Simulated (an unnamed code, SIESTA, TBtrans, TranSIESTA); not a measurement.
# Green-function transport: two Cu(111) faces with their outer planes 4.4 Å apart, part 3 of 4

Which level of theory is enough for the transmission of two Cu(111) faces with their outer planes 4.4 Å apart? The current runs along the third cell vector; the first and last atoms are layers of the leads.

SIESTA 5.4.2, TranSIESTA 5.4.2, TBtrans 5.4.2 and the unnamed code; PBE, numerical atomic orbitals (DZP), PseudoDojo norm-conserving files converted to PSML; other levels are named step by step (the session's first sound run).

So far, conductance (G₀): step 4 (transmission at zero bias, case PBE, DZP) 0.113. Also open channels of the lead: step 4 0.802.

In doubt: a PseudoDojo file used here is known to give poor structures and forces, which bears on pressures, cells, forces and phonons.

### Step 6. The junction at zero bias, case basis SZP

This step: PBE, numerical atomic orbitals (SZP), PseudoDojo norm-conserving files converted to PSML; open system by non-equilibrium Green functions (TranSIESTA 5.4.2).

Changed here: basis SZP. A smaller basis is cheaper as a rule and a larger one more complete; the conductance shows what that is worth. The electrode was run again at this level first.

The input, DEV.fdf:

```
SystemLabel DEV
NumberOfAtoms 12
NumberOfSpecies 1
%block ChemicalSpeciesLabel
  1 29 Cu
%endblock ChemicalSpeciesLabel
LatticeConstant 1.0 Ang
%block LatticeVectors
  2.573869 0.000000 0.000000
  1.286934 2.229036 0.000000
  0.000000 0.000000 27.517105
%endblock LatticeVectors
AtomicCoordinatesFormat Ang
%block AtomicCoordinatesAndAtomicSpecies
  0.000000 0.000000 1.050777 1
  1.286934 0.743012 3.152332 1
  2.573869 1.486024 5.253887 1
  0.000000 0.000000 7.355442 1
  1.286934 0.743012 9.456997 1
  2.573869 1.486024 11.558552 1
  0.000000 0.000000 15.958552 1
  1.286934 0.743012 18.060107 1
  2.573869 1.486024 20.161662 1
  0.000000 0.000000 22.263217 1
  1.286934 0.743012 24.364772 1
  2.573869 1.486024 26.466327 1
%endblock AtomicCoordinatesAndAtomicSpecies
XC.Functional GGA
XC.Authors PBE
PAO.BasisSize SZP
PAO.EnergyShift 0.01 Ry
PAO.SplitNorm 0.15
Mesh.Cutoff 300 Ry
ElectronicTemperature 300 K
Spin non-polarized
MaxSCFIterations 200
SCF.MustConverge true
SCF.DM.Tolerance 0.002
SCF.H.Tolerance 0.03 eV
TS.SCF.DM.Tolerance 0.0001
TS.SCF.H.Tolerance 2.205e-04 Ry
SCF.Mixer.Method Pulay
SCF.Mixer.Weight 0.05
SCF.Mixer.History 10
WriteMullikenPop 1
%block kgrid.MonkhorstPack
  10 0 0 0.0
  0 10 0 0.0
  0 0 2 0.0
%endblock kgrid.MonkhorstPack
%block TS.Elecs
  Left
  Right
%endblock TS.Elecs
%block TS.Elec.Left
  HS ELEC.TSHS
  DM-init bulk
  chemical-potential Left
  semi-inf-direction -A3
  electrode-position 1
  bulk true
  Eta 0.0001 eV
  Out-of-core true
  tbt.Out-of-core false
%endblock TS.Elec.Left
%block TS.Elec.Right
  HS ELEC.TSHS
  DM-init bulk
  chemical-potential Right
  semi-inf-direction +A3
  electrode-position end -1
  bulk true
  Eta 0.0001 eV
  Out-of-core true
  tbt.Out-of-core false
%endblock TS.Elec.Right
%block TS.ChemPots
  Left
  Right
%endblock TS.ChemPots
%block TS.ChemPot.Left
  mu V/2
  contour.eq
    begin
      C-Left
      T-Left
    end
%endblock TS.ChemPot.Left
%block TS.Contour.C-Left
  part circle
  from -130.0 eV + V/2 to -10 kT + V/2
  points 40
  method g-legendre
%endblock TS.Contour.C-Left
%block TS.Contour.T-Left
  part tail
  from prev to inf
  points 10
  method g-fermi
%endblock TS.Contour.T-Left
%block TS.ChemPot.Right
  mu -V/2
  contour.eq
    begin
      C-Right
      T-Right
    end
%endblock TS.ChemPot.Right
%block TS.Contour.C-Right
  part circle
  from -130.0 eV - V/2 to -10 kT - V/2
  points 40
  method g-legendre
%endblock TS.Contour.C-Right
%block TS.Contour.T-Right
  part tail
  from prev to inf
  points 10
  method g-fermi
%endblock TS.Contour.T-Right
TS.Elecs.Neglect.Principal true
TS.Contours.Eq.Pole 2.5 eV
%block TS.Contours.nEq
  neq
%endblock TS.Contours.nEq
%block TS.Contour.nEq.neq
  part line
  from -|V|/2 - 5 kT to |V|/2 + 5 kT
  delta 0.02 eV
  method mid-rule
%endblock TS.Contour.nEq.neq
Diag.ParallelOverK true
SaveElectrostaticPotential true
DM.UseSaveDM true
SolutionMethod transiesta
TS.Voltage 0 eV
TS.SCF.dQ.Converge false
TS.Contours.nEq.Eta 0.005 eV
```

Started as:

```bash
$ OMP_NUM_THREADS=1 mpirun -n 4 siesta DEV.fdf > szp.scf0.out
```

What it wrote:

```text
[...]
initatomlists: Number of atoms, orbitals, and projectors:     12   156   216
siesta: k-grid: Number of k-points = 116
ts: Voltage                                         =    0.0000 Volts
Attempting to read DM, EDM from TSDE file... Failed...
Attempting to read DM from file... Failed...
InitMesh: MESH = 24 x 24 x 288 = 165888
[...]
iscf     Eharris(eV)        E_KS(eV)     FreeEng(eV)     dDmax    Ef(eV) dHmax(eV)
[...]
ts-scf:   11   -70610.065910   -70610.262494   -70610.262494  0.001333 -2.809971  0.129369
[...]
ts-scf:   13   -70610.310698   -70610.285541   -70610.285541  0.000218 -2.809971  0.032393
ts-q:   113.614    56.621     0.380    56.621     0.380 -0.479E-02
ts-scf:   14   -70610.298255   -70610.291194   -70610.291194  0.000053 -2.809971  0.001023
[...]
SCF Convergence by DM+H criterion
max |DM_out - DM_in|         :     0.0000530524
max |H_out - H_in|      (eV) :     0.0010226967
     Q(TS) - Q(dev)          :    -0.0047919960
SCF cycle converged after 14 iterations
Total charge                  [Q]  :    227.99521
Excess charge                [dQ]  : -4.79200E-03
siesta:         Total =  -61894.920505
siesta:         Fermi =      -2.809971
Job completed
```

The open region is not held to a fixed charge; it ends 0.0048 electron under neutrality, which is small.

### Step 7. Transmission at zero bias, case basis SZP

This step: PBE, numerical atomic orbitals (SZP), PseudoDojo norm-conserving files converted to PSML; open system by non-equilibrium Green functions (TBtrans 5.4.2).

The input, TBT.fdf:

```
TS.Voltage 0 eV
%block TBT.k
  20 0 0 0.0
  0 20 0 0.0
  0 0 1 0.0
%endblock TBT.k
%block TBT.Contour.line
  from -1.02 eV to 1.02 eV
  delta 0.04 eV
  method mid-rule
%endblock TBT.Contour.line
TBT.T.Bulk true
TBT.DOS.Gf true
TBT.T.Eig 0
TBT.Elecs.Eta 0.0001 eV
%include DEV.fdf
```

Started as:

```bash
$ OMP_NUM_THREADS=1 mpirun -n 4 tbtrans TBT.fdf > szp.tbt0.out
```

What it wrote:

```text
[set-up: chosen lines alone; mixer, timer, moment and ruler lines and repeats of a warning are left out throughout]
                           *  WELCOME TO TBtrans  *
reinit: Reading from file TBT.fdf
reinit: System Label: DEV
tbt: Number of transport k-points = 202
tbt: Electronic temperature (reference)             =  300.0000 K
tbt: No applied bias
tbt:           >> Electrodes <<
tbt: >> Left
tbt:   Chemical shift                               =    0.000000 eV
tbt:   Electronic temperature                       =  300.000000 K
[...]
tbt:   Chemical shift                               =    0.000000 eV
tbt:   Electronic temperature                       =  300.000000 K
tbt:   Electrode self-energy imaginary Eta          =  0.1000E-03 eV
ts:              >> TBtrans contour <<
 Left principal cell is perfect!
 Right principal cell is perfect!
Region (6): [A]-device
  [ 4 -- 9 ]
  [ 1 -- 3 ]
  [ 4 -- 6 ]
  [ 10 -- 12 ]
  [ 7 -- 9 ]
Region (3): [TRI] device region
tbt: Estimated file size of DEV.TBT.nc: 6.259 MB
[...]
Currents (ensure entire Fermi function window):
Left -> Right, V [V] / I [A]:  0.00000     V /  0.00000     A
Left -> Right, V [V] / P [W]:  0.00000     V /  0.00000     W
```

One spin. The transmission by energy, zero at the Fermi level:

| energy (eV) | transmission |
| --- | --- |
| -1.000 | 0.0695 |
| -0.920 | 0.0732 |
| -0.880 | 0.0752 |
| -0.800 | 0.0784 |
| -0.720 | 0.0829 |
| -0.640 | 0.0877 |
| -0.600 | 0.0903 |
| -0.520 | 0.0956 |
| -0.480 | 0.0977 |
| -0.440 | 0.0882 |
| -0.360 | 0.0935 |
| -0.320 | 0.0963 |
| -0.240 | 0.102 |
| -0.160 | 0.109 |
| -0.120 | 0.112 |
| -0.040 | 0.119 |
| 0.000 | 0.117 |
| 0.040 | 0.110 |
| 0.120 | 0.117 |
| 0.160 | 0.119 |
| 0.240 | 0.111 |
| 0.320 | 0.118 |
| 0.360 | 0.121 |
| 0.440 | 0.129 |
| 0.520 | 0.136 |
| 0.600 | 0.142 |
| 0.640 | 0.141 |
| 0.720 | 0.122 |
| 0.800 | 0.129 |
| 0.880 | 0.136 |
| 0.920 | 0.137 |
| 1.000 | 0.132 |

The conductance is 0.116 G0, 2.6 % over that of the case PBE, DZP. Per area that is a resistance of 0.00641 Ω µm², or 5.49 fΩ m² once the contact resistance of the lead's 0.8022 channels (thermal mean) is taken off.

### Step 8. The junction at zero bias, case periodic cell

This step: PBE, numerical atomic orbitals (DZP), PseudoDojo norm-conserving files converted to PSML; periodic run of the junction (SIESTA 5.4.2).

Changed here: periodic cell. A periodic run needs no contour and no self-energies in its cycle; at zero bias it agrees with the open one where the leads screen well.

Changes to DEV.fdf since step 6:

```diff
@@ -29,3 +29,3 @@
 XC.Authors PBE
-PAO.BasisSize SZP
+PAO.BasisSize DZP
 PAO.EnergyShift 0.01 Ry
@@ -37,6 +37,4 @@
 SCF.MustConverge true
-SCF.DM.Tolerance 0.002
-SCF.H.Tolerance 0.03 eV
-TS.SCF.DM.Tolerance 0.0001
-TS.SCF.H.Tolerance 2.205e-04 Ry
+SCF.DM.Tolerance 0.0001
+SCF.H.Tolerance 0.001 eV
 SCF.Mixer.Method Pulay
@@ -134,5 +132,3 @@
 DM.UseSaveDM true
-SolutionMethod transiesta
-TS.Voltage 0 eV
-TS.SCF.dQ.Converge false
-TS.Contours.nEq.Eta 0.005 eV
+SolutionMethod diagon
+TS.HS.Save true
```

Started as:

```bash
$ OMP_NUM_THREADS=1 mpirun -n 4 siesta DEV.fdf > periodic.scf0.out
```

What it wrote:

```text
[...]
initatomlists: Number of atoms, orbitals, and projectors:     12   228   216
siesta: k-grid: Number of k-points = 116
Attempting to read DM from file... Failed...
InitMesh: MESH = 24 x 24 x 288 = 165888
[...]
iscf     Eharris(eV)        E_KS(eV)     FreeEng(eV)     dDmax    Ef(eV) dHmax(eV)
[...]
scf:   25   -61898.684757   -61898.684750   -61898.693873  0.000494 -1.279088  0.002284
   scf:   26   -61898.684752   -61898.684751   -61898.693873  0.000071 -1.279344  0.001439
   scf:   27   -61898.684753   -61898.684752   -61898.693874  0.000138 -1.279940  0.000988
   scf:   28   -61898.684753   -61898.684753   -61898.693874  0.000039 -1.280077  0.000755
[...]
SCF Convergence by DM+H criterion
max |DM_out - DM_in|         :     0.0000385043
max |H_out - H_in|      (eV) :     0.0007551131
SCF cycle converged after 28 iterations
siesta:         Total =  -61898.684753
siesta:         Fermi =      -1.280077
Job completed
```

Counted from each run's Fermi level, the end layer's on-site energies lie 0.0011 eV from those of the bulk electrode, a small step on average.

### Step 9. Transmission at zero bias, case periodic cell

This step: PBE, numerical atomic orbitals (DZP), PseudoDojo norm-conserving files converted to PSML; Hamiltonian of the periodic cell between leads' self-energies (TBtrans 5.4.2).

Changes to TBT.fdf since step 7:

```diff
@@ -1,2 +1,3 @@
 TS.Voltage 0 eV
+TBT.HS DEV.TSHS
 %block TBT.k
```

Started as:

```bash
$ OMP_NUM_THREADS=1 mpirun -n 4 tbtrans TBT.fdf > periodic.tbt0.out
```

What it wrote:

```text
[set-up: chosen lines alone; mixer, timer, moment and ruler lines and repeats of a warning are left out throughout]
                           *  WELCOME TO TBtrans  *
reinit: Reading from file TBT.fdf
reinit: System Label: DEV
tbt: Number of transport k-points = 202
tbt: Electronic temperature (reference)             =  300.0000 K
tbt: No applied bias
tbt:           >> Electrodes <<
tbt: >> Left
tbt:   Chemical shift                               =    0.000000 eV
tbt:   Electronic temperature                       =  300.000000 K
[...]
tbt:   Chemical shift                               =    0.000000 eV
tbt:   Electronic temperature                       =  300.000000 K
tbt:   Electrode self-energy imaginary Eta          =  0.1000E-03 eV
ts:              >> TBtrans contour <<
 Left principal cell is perfect!
 Right principal cell is perfect!
Region (6): [A]-device
  [ 4 -- 9 ]
  [ 1 -- 3 ]
  [ 4 -- 6 ]
  [ 10 -- 12 ]
  [ 7 -- 9 ]
Region (3): [TRI] device region
tbt: Estimated file size of DEV.TBT.nc: 9.089 MB
[...]
Currents (ensure entire Fermi function window):
Left -> Right, V [V] / I [A]:  0.00000     V /  0.00000     A
Left -> Right, V [V] / P [W]:  0.00000     V /  0.00000     W
```

One spin. Table of transmission by energy, zero at the Fermi level:

| energy (eV) | transmission |
| --- | --- |
| -1.000 | 0.0707 |
| -0.920 | 0.0737 |
| -0.800 | 0.0802 |
| -0.720 | 0.0849 |
| -0.600 | 0.0913 |
| -0.520 | 0.0858 |
| -0.440 | 0.0907 |
| -0.320 | 0.0990 |
| -0.240 | 0.105 |
| -0.160 | 0.112 |
| -0.080 | 0.119 |
| -0.040 | 0.108 |
| 0.000 | 0.111 |
| 0.040 | 0.114 |
| 0.120 | 0.118 |
| 0.160 | 0.108 |
| 0.240 | 0.115 |
| 0.320 | 0.122 |
| 0.440 | 0.133 |
| 0.520 | 0.140 |
| 0.560 | 0.143 |
| 0.600 | 0.142 |
| 0.720 | 0.127 |
| 0.800 | 0.134 |
| 0.880 | 0.139 |
| 0.920 | 0.134 |
| 1.000 | 0.137 |

The conductance is 0.112 G0, within 0.5 % of that of the case PBE, DZP. Per area that is a resistance of 0.00660 Ω µm², or 5.68 fΩ m² once the contact resistance of the lead's 0.8022 channels (thermal mean) is taken off.

### Step 10. Self-consistent junction, 0 V, case basis DZ

This step: PBE, numerical atomic orbitals (DZ), PseudoDojo norm-conserving files converted to PSML; open system by non-equilibrium Green functions (TranSIESTA 5.4.2).

Changed here: basis DZ. A smaller basis is cheaper as a rule and a larger one more complete; the conductance shows what that is worth. The electrode was run again at this level first.

Changes to DEV.fdf since step 8:

```diff
@@ -29,3 +29,3 @@
 XC.Authors PBE
-PAO.BasisSize DZP
+PAO.BasisSize DZ
 PAO.EnergyShift 0.01 Ry
@@ -37,4 +37,6 @@
 SCF.MustConverge true
-SCF.DM.Tolerance 0.0001
-SCF.H.Tolerance 0.001 eV
+SCF.DM.Tolerance 0.002
+SCF.H.Tolerance 0.03 eV
+TS.SCF.DM.Tolerance 0.0001
+TS.SCF.H.Tolerance 2.205e-04 Ry
 SCF.Mixer.Method Pulay
@@ -132,3 +134,5 @@
 DM.UseSaveDM true
-SolutionMethod diagon
-TS.HS.Save true
+SolutionMethod transiesta
+TS.Voltage 0 eV
+TS.SCF.dQ.Converge false
+TS.Contours.nEq.Eta 0.005 eV
```

Started as:

```bash
$ OMP_NUM_THREADS=1 mpirun -n 4 siesta DEV.fdf > dz.scf0.out
```

What it wrote:

```text
[...]
initatomlists: Number of atoms, orbitals, and projectors:     12   192   216
siesta: k-grid: Number of k-points = 116
ts: Voltage                                         =    0.0000 Volts
Attempting to read DM, EDM from TSDE file... Failed...
Attempting to read DM from file... Failed...
InitMesh: MESH = 24 x 24 x 288 = 165888
[...]
iscf     Eharris(eV)        E_KS(eV)     FreeEng(eV)     dDmax    Ef(eV) dHmax(eV)
[...]
ts-scf:   11   -70695.733819   -70695.727868   -70695.727868  0.003089 -1.091786  0.046972
[...]
ts-scf:   13   -70695.724218   -70695.726286   -70695.726286  0.001589 -1.091786  0.000149
ts-q:   114.477    57.464    -0.471    57.464    -0.471 -0.327E-03
ts-scf:   14   -70695.726284   -70695.726288   -70695.726288  0.000010 -1.091786  0.000250
[...]
SCF Convergence by DM+H criterion
max |DM_out - DM_in|         :     0.0000104622
max |H_out - H_in|      (eV) :     0.0002498368
     Q(TS) - Q(dev)          :    -0.0003274387
SCF cycle converged after 14 iterations
Total charge                  [Q]  :    227.99967
Excess charge                [dQ]  : -3.27439E-04
siesta:         Total =  -61879.565509
siesta:         Fermi =      -1.091786
Job completed
```

The open region is not held to a fixed charge; it ends 3.3e-4 electron under neutrality, which is small.

### Step 11. Transmission at zero bias, case basis DZ

This step: PBE, numerical atomic orbitals (DZ), PseudoDojo norm-conserving files converted to PSML; open system by non-equilibrium Green functions (TBtrans 5.4.2).

Changes to TBT.fdf since step 9:

```diff
@@ -1,3 +1,2 @@
 TS.Voltage 0 eV
-TBT.HS DEV.TSHS
 %block TBT.k
```

Started as:

```bash
$ OMP_NUM_THREADS=1 mpirun -n 4 tbtrans TBT.fdf > dz.tbt0.out
```

What it wrote:

```text
[set-up: chosen lines alone; mixer, timer, moment and ruler lines and repeats of a warning are left out throughout]
                           *  WELCOME TO TBtrans  *
reinit: Reading from file TBT.fdf
reinit: System Label: DEV
tbt: Number of transport k-points = 202
tbt: Electronic temperature (reference)             =  300.0000 K
tbt: No applied bias
tbt:           >> Electrodes <<
tbt: >> Left
tbt:   Chemical shift                               =    0.000000 eV
tbt:   Electronic temperature                       =  300.000000 K
[...]
tbt:   Chemical shift                               =    0.000000 eV
tbt:   Electronic temperature                       =  300.000000 K
tbt:   Electrode self-energy imaginary Eta          =  0.1000E-03 eV
ts:              >> TBtrans contour <<
 Left principal cell is perfect!
 Right principal cell is perfect!
Region (6): [A]-device
  [ 4 -- 9 ]
  [ 1 -- 3 ]
  [ 4 -- 6 ]
  [ 10 -- 12 ]
  [ 7 -- 9 ]
Region (3): [TRI] device region
tbt: Estimated file size of DEV.TBT.nc: 7.674 MB
[...]
Currents (ensure entire Fermi function window):
Left -> Right, V [V] / I [A]:  0.00000     V /  0.00000     A
Left -> Right, V [V] / P [W]:  0.00000     V /  0.00000     W
```

One spin. The transmission by energy, zero at the Fermi level:

| energy (eV) | transmission |
| --- | --- |
| -1.000 | 0.0603 |
| -0.920 | 0.0625 |
| -0.800 | 0.0654 |
| -0.720 | 0.0671 |
| -0.600 | 0.0693 |
| -0.520 | 0.0707 |
| -0.440 | 0.0721 |
| -0.320 | 0.0739 |
| -0.240 | 0.0749 |
| -0.160 | 0.0759 |
| -0.040 | 0.0772 |
| 0.000 | 0.0776 |
| 0.040 | 0.0779 |
| 0.160 | 0.0789 |
| 0.240 | 0.0795 |
| 0.320 | 0.0801 |
| 0.440 | 0.0810 |
| 0.520 | 0.0815 |
| 0.600 | 0.0819 |
| 0.720 | 0.0825 |
| 0.800 | 0.0829 |
| 0.920 | 0.0833 |
| 1.000 | 0.0836 |

The conductance is 0.0775 G0, 31 % under that of the case PBE, DZP. Per area that is a resistance of 0.00955 Ω µm², or 8.60 fΩ m² once the contact resistance of the lead's 0.7823 channels (thermal mean) is taken off.

### Step 12. Self-consistent junction, 0 V, case basis TZP

This step: PBE, numerical atomic orbitals (TZP), PseudoDojo norm-conserving files converted to PSML; open system by non-equilibrium Green functions (TranSIESTA 5.4.2).

Changed here: basis TZP. A smaller basis is cheaper as a rule and a larger one more complete; the conductance shows what that is worth. The electrode was run again at this level first.

Changes to DEV.fdf since step 10:

```diff
@@ -29,3 +29,3 @@
 XC.Authors PBE
-PAO.BasisSize DZ
+PAO.BasisSize TZP
 PAO.EnergyShift 0.01 Ry
```

Started as:

```bash
$ OMP_NUM_THREADS=1 mpirun -n 4 siesta DEV.fdf > tzp.scf0.out
```

What it wrote:

```text
[...]
initatomlists: Number of atoms, orbitals, and projectors:     12   300   216
siesta: k-grid: Number of k-points = 116
ts: Voltage                                         =    0.0000 Volts
Attempting to read DM, EDM from TSDE file... Failed...
Attempting to read DM from file... Failed...
InitMesh: MESH = 24 x 24 x 288 = 165888
[...]
iscf     Eharris(eV)        E_KS(eV)     FreeEng(eV)     dDmax    Ef(eV) dHmax(eV)
[...]
ts-scf:   15   -70638.937958   -70638.901507   -70638.901507  0.000537 -2.634277  0.004278
[...]
ts-scf:   17   -70638.902821   -70638.903226   -70638.903226  0.000052 -2.634277  0.004296
ts-q:   113.783    56.785     0.215    56.785     0.215 -0.220E-02
ts-scf:   18   -70638.899208   -70638.901310   -70638.901310  0.000031 -2.634277  0.002498
[...]
SCF Convergence by DM+H criterion
max |DM_out - DM_in|         :     0.0000307301
max |H_out - H_in|      (eV) :     0.0024981085
     Q(TS) - Q(dev)          :    -0.0021988258
SCF cycle converged after 18 iterations
Total charge                  [Q]  :    227.99780
Excess charge                [dQ]  : -2.19883E-03
siesta:         Total =  -61900.075387
siesta:         Fermi =      -2.634277
Job completed
```

The open region is not held to a fixed charge; it ends 0.0022 electron under neutrality, which is small.

(Part 3 of 4 ends here.)

[Logs are printed without paths, hosts, clocks, repeated set-up lines and the standing remarks that a program may print on its own settings, such as how far it seeks lower states.]

[Hosts, paths, dates, database ids (printed as entryN), source tags and the programs' standing remarks are cut or masked in the printed files.]

[The hand estimate by Mott's formula is printed only where it lies within 25 % of the full integral.]
